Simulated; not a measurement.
# How does a perpendicular field change the gap of a stack? 1T-SrCl2 5 layers, AA; 1T-SnSe2 bilayer, AB; and others

A field along the normal shifts the electron levels of the layers of a stack against each other, which can narrow the gap. How much does it do so in these stacks?

How it was computed: unnamed code, plane waves with PAW datasets (the program's set soft_2), functional as listed. Cell and atoms are relaxed without field and then held; the field is the one outside the slab, along the direction from the lower to the upper layer, with a dipole correction. It raises electron energies on the upper side; 18 Å of vacuum. The vacuum step is the upper level less the lower, without field. Each gap is the smaller of those found on the symmetry path and on the k-mesh.

Results:

```tsv
stack	functional	outer atoms apart (Å)	vacuum step (eV)	gap, no field (eV)	largest field (V/Å)	gap there (eV)	mean slope (eV per V/Å)
1T-SrCl2 5 layers, AA	LDA	24.4	0.00	5.00	0.3	3.16	−6.13
H-type WS2 5 layers, AA'	PBE-D4	27.6	0.00	1.02	0.35	0.32	−1.98
arsenene bilayer, AA'	PBE-D3(BJ)	6.6	0.00	1.27	0.35	1.03	−0.68
Ga2STe bilayer, AB	PBE-D3(BJ)	12.7	+1.10	0.40	0.35	0.16	−0.68
H-type MoTe2 bilayer, 3R (AB)	r2SCAN-D4	10.7	−0.05	1.10	0.3	0.94	−0.55
puckered GeS bilayer, AA	PBE-D3(BJ)	8.3	0.00	1.32	0.35	1.17	−0.42
1T-SnSe2 bilayer, AB	PBE-D3(BJ)	9.4	0.00	0.47	0.3	0.36	−0.37
```

**Reading.** The mean slope runs from −6.13 (1T-SrCl2 5 layers, AA) to −0.37 eV per V/Å (1T-SnSe2 bilayer, AB). The gap changes in every stack. Unscreened, electron energies at the outer atoms would part by the field times their distance, 24.4 eV per V/Å for 1T-SrCl2 5 layers, AA; its mean slope is 25 % of that, as the stack screens the field and band edges need not sit on the outer layers.

What the numbers leave out: The change need not be linear, and the largest fields differ between rows. Functionals are mixed. Spin-orbit coupling is left out; slopes are formed before rounding. Magnetic stacks, RPBE runs, gaps under 0.3 eV, affinities under 2.5 eV (where a strong field can spill charge into the vacuum) and elements from Hg on are not in this series. A stack with a vacuum step answers the two signs of the field differently. The table is a selection: not every member that was run is listed.

Measured cost of this study's runs, whether or not they are used above, on shared hosts:

| run | level | formula | atoms | k-mesh | cutoff | hardware | runs | wall time |
| --- | --- | --- | --- | --- | --- | --- | --- | --- |
| cell relaxation | LDA | SrCl2 | 15 | 12×12×1 | 420 eV | 4 threads of Arm Neoverse V1 | 1 | 13 min |
| SCF, bands and DOS | LDA | SrCl2 | 15 | 12×12×1 | 420 eV | 4 threads of Arm Neoverse V1 | 2 | 1.8 to 2 min each |
| SCF and bands | LDA | SrCl2 | 15 | 12×12×1 | 420 eV | 4 threads of Arm Neoverse V1 | 4 | 93 to 97 s each |
| cell relaxation | PBE-D4 | WS2 | 15 | 12×12×1 | 420 eV | 8 threads of Arm Neoverse V1 | 1 | 4.7 min |
| SCF, bands and DOS | PBE-D4 | WS2 | 15 | 18×18×1 | 420 eV | 8 threads of Arm Neoverse V1 | 2 | 60 to 67 s each |
| SCF and bands | PBE-D4 | WS2 | 15 | 18×18×1 | 420 eV | 8 threads of Arm Neoverse V1 | 4 | 48 to 49 s each |
| cell relaxation | PBE-D3(BJ) | As | 4 | 12×12×1 | 420 eV | 4 threads of Arm Neoverse V2 | 1 | 41 s |
| SCF, bands and DOS | PBE-D3(BJ) | As | 4 | 18×18×1 | 420 eV | 4 threads of Arm Neoverse V2 | 2 | 22 to 24 s each |
| SCF and bands | PBE-D3(BJ) | As | 4 | 18×18×1 | 420 eV | 4 threads of Arm Neoverse V2 | 4 | 14 s each |
| cell relaxation | PBE-D3(BJ) | Ga2TeS; GeS | 8 | 8×8×1 to 12×12×1 | 420 eV | 4 threads of Intel Xeon Platinum 8488C (Sapphire Rapids) | 2 | 2.2 to 2.8 min each |
| SCF, bands and DOS | PBE-D3(BJ) | Ga2TeS; GeS | 8 | 10×12×1 to 12×12×1 | 420 eV | 4 threads of Intel Xeon Platinum 8488C (Sapphire Rapids) | 4 | 34 to 50 s each |
| SCF and bands | PBE-D3(BJ) | Ga2TeS; GeS | 8 | 10×12×1 to 12×12×1 | 420 eV | 4 threads of Intel Xeon Platinum 8488C (Sapphire Rapids) | 8 | 19 to 31 s each |
| SCF | LDA | Ga2TeS | 8 | 6×6×1 | 420 eV | 4 threads of Intel Xeon Platinum 8488C (Sapphire Rapids) | 2 | 4.2 to 4.3 s each |
| SCF | PBE | Ga2TeS | 8 | 6×6×1 | 420 eV | 4 threads of Intel Xeon Platinum 8488C (Sapphire Rapids) | 2 | 4.5 s each |
| SCF | r2SCAN | Ga2TeS | 8 | 6×6×1 | 500 eV | 4 threads of Intel Xeon Platinum 8488C (Sapphire Rapids) | 2 | 9.1 to 9.2 s each |
| SCF | HSE06 | Ga2TeS | 8 | 6×6×1 | 420 eV | 4 threads of Intel Xeon Platinum 8488C (Sapphire Rapids) | 2 | 62 to 63 s each |
| cell relaxation | r2SCAN-D4 | Te2Mo | 6 | 12×12×1 | 500 eV | 4 threads of Arm Neoverse V1 | 1 | 5.8 min |
| SCF, bands and DOS | r2SCAN-D4 | Te2Mo | 6 | 18×18×1 | 500 eV | 4 threads of Arm Neoverse V1 | 2 | 80 to 97 s each |
| SCF and bands | r2SCAN-D4 | Te2Mo | 6 | 18×18×1 | 500 eV | 4 threads of Arm Neoverse V1 | 4 | 72 to 76 s each |
| SCF | LDA | Te2Mo | 6 | 6×6×1 | 420 eV | 4 threads of Arm Neoverse V1 | 2 | 5.4 to 5.5 s each |
| SCF | PBE | Te2Mo | 6 | 6×6×1 | 420 eV | 4 threads of Arm Neoverse V1 | 2 | 5.4 s each |
| SCF | r2SCAN | Te2Mo | 6 | 6×6×1 | 500 eV | 4 threads of Arm Neoverse V1 | 2 | 12 to 13 s each |
| SCF | HSE06 | Te2Mo | 6 | 6×6×1 | 420 eV | 4 threads of Arm Neoverse V1 | 2 | 66 to 67 s each |
| SCF and bands | PBE, spin-orbit | GeS | 8 | 8×8×1 | 420 eV | 4 threads of Intel Xeon Platinum 8488C (Sapphire Rapids) | 2 | 2 to 3 min each |
| cell relaxation | PBE-D3(BJ) | SnSe2 | 6 | 12×12×1 | 420 eV | 4 threads of Intel Xeon 6975P-C (Granite Rapids) | 1 | 63 s |
| SCF, bands and DOS | PBE-D3(BJ) | SnSe2 | 6 | 12×12×1 | 420 eV | 4 threads of Intel Xeon 6975P-C (Granite Rapids) | 2 | 20 to 23 s each |
| SCF and bands | PBE-D3(BJ) | SnSe2 | 6 | 12×12×1 | 420 eV | 4 threads of Intel Xeon 6975P-C (Granite Rapids) | 4 | 12 to 14 s each |

[Logs are printed without paths, hosts, clocks, repeated set-up lines and the standing remarks that a program may print on its own settings, such as how far it seeks lower states.]
